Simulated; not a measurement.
# AgGeF3 (model cell, started as cubic perovskite with Ge in the octahedra), mode at q = (0, 0, -0.5) of 185.5i cm⁻¹, pattern of space group no. 63: energy from the parent against largest atomic shift, fitted and tested on a withheld row

System: AgGeF3 (model cell, started as cubic perovskite with Ge in the octahedra), mode at q = (0, 0, -0.5) of 185.5i cm⁻¹, pattern of space group no. 63, 2 Ag, 2 Ge and 6 F in the cell. Cell as run: a = 4.264, b = 4.264, c = 8.528 Å, angles 90.0, 90.0, 90.0°, 10 atoms. From the study “What AgGeF3 (model cell, started as cubic perovskite with Ge in the octahedra) distorts into”.

Method: DFT PBEsol, scalar-relativistic, plane waves, PAW; PAW set soft_1. Settings shared by all rows: cutoff 420 eV. Each path keeps the symmetry of its pattern, so a lower phase may lie along a pattern not tried. The starting cell was built on a prototype and not taken from a measurement, so the phase need not exist.

The table, with one value held back:

| largest atomic shift (Å) | energy from the parent (meV/atom) |
| --- | --- |
| 0 | 0.00 |
| 0.04 | -0.77 |
| 0.08 | ? |
| 0.14 | -7.24 |
| 0.22 | -9.36 |
| 0.32 | 14.01 |

**Question.** Fit the rows given and predict the energy from the parent at largest atomic shift = 0.08 Å.

**Law.** Measured from the parent, where it is zero, the energy is expanded in even powers of the amplitude, as for a mode whose two signs are alike. In symbols, E = c2 u² + c4 u⁴ + c6 u⁶, with energy from the parent in meV/atom.

**Fit.** Least squares on 4 rows gives c2 = -489.175, c4 = 6109.68 and c6 = 34.3293.

| largest atomic shift (Å) | computed | fit | computed − fit |
| --- | --- | --- | --- |
| 0.04 | -0.77 | -0.767 | -0.003 |
| 0.14 | -7.24 | -7.240 | 0.000 |
| 0.22 | -9.36 | -9.360 | 0.000 |
| 0.32 | 14.01 | 14.010 | 0.000 |

The quadratic term is negative, so the parent is unstable along this mode; the fit's minimum lies at u = 0.2 Å, 9.79 meV/atom down.

**Prediction.** At largest atomic shift = 0.08 Å the law predicts -2.880 meV/atom. The computed value is -2.90 meV/atom, 0.020 below the prediction (0.7 % of it). The row lies between fitted rows, so this is an interpolation.

Measured cost of this study's runs, whether or not they are used above (PBEsol, AgGeF3, cutoff 420 eV), all on 4 threads of Arm Neoverse V2, shared host:

| run | atoms | k-mesh | q-mesh | runs | wall time |
| --- | --- | --- | --- | --- | --- |
| SCF | 5 | 4×4×4 | – | 1 | 0.77 s |
| cell relaxation | 5 | 8×8×8 | – | 5 | 3.2 s to 4.1 min each |
| DFPT phonons | 5 | 8×8×8 | – | 1 | 40 s |
| DFPT phonons | 5 | 8×8×8 | 4×4×4 | 1 | 16 min |
| SCF | 5 | 8×8×8 | – | 18 | 1.4 to 7.5 s each |
| cell relaxation | 5 | 6×6×6 | – | 3 | 13 to 18 s each |
| DFPT phonons | 5 | 6×6×6 | – | 3 | 91 s to 2.2 min each |
| SCF | 10 | 8×8×4 | – | 7 | 6.5 to 9.3 s each |

[Hosts, paths, dates, database ids (printed as entryN), source tags and the programs' standing remarks are cut or masked in the printed files.]
